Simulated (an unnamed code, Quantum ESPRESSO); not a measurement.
# NbN(001), 4 layers against a metal electrode: the electrode's level over the Fermi level at a withheld member of a series

How the rows were computed: Quantum ESPRESSO 7.5, PBE, GBRV ultrasoft. The slab is relaxed neutral, then held. ESM with bc3: vacuum below and a metal electrode about 6 Å above the top atoms. Cold smearing of 0.02 Ry. Charges are set per cell from the starting area. The slabs take the lattice constants of the bulk relaxed by the same program. The series steps the charge of the slab (positive: electrons removed).

| charge of the slab | electrode's level over the Fermi level (eV) |
| --- | --- |
| 1 ×10¹³ e/cm² | 3.991 |
| 2 ×10¹³ e/cm² | 4.800 |
| 3 ×10¹³ e/cm² | 5.623 |
| 4.5 ×10¹³ e/cm² | 6.876 |
| 6 ×10¹³ e/cm² | 8.147 |
| 7 ×10¹³ e/cm² | 9.003 |

One more run was made and is withheld. What is the electrode's level over the Fermi level at 8 ×10¹³ e/cm²?

**Worked estimate.** The rows at 6 ×10¹³ e/cm² and 7 ×10¹³ e/cm² give a slope of (9.003 − (8.147))/(7 − (6)) = 0.856, so a straight line gives 9.859 eV. A parabola through these and the row at 4.5 ×10¹³ e/cm² gives 9.866 eV.

**Check.** 9.866 eV. The line misses by −0.007 and the parabola by 0.000 eV. Both misses are under 5 % of the step from the nearer row.

**Limits.** Vacuum fills the gap; ions don't answer the charge; added electrons can spill towards the electrode at the most negative charges. Members without a usable value, or on the other side of zero field or charge, are not listed.

Wall times in the study that this comes from, which may hold more runs than are used here (Quantum ESPRESSO's pw.x, SCF, PBE, NbN, 8 atoms, k-mesh 10×10×1, cutoff 40 Ry): 10 runs, 96 s to 2.9 min each, on 4 MPI ranks of Intel Xeon Platinum 8488C (Sapphire Rapids), shared host.
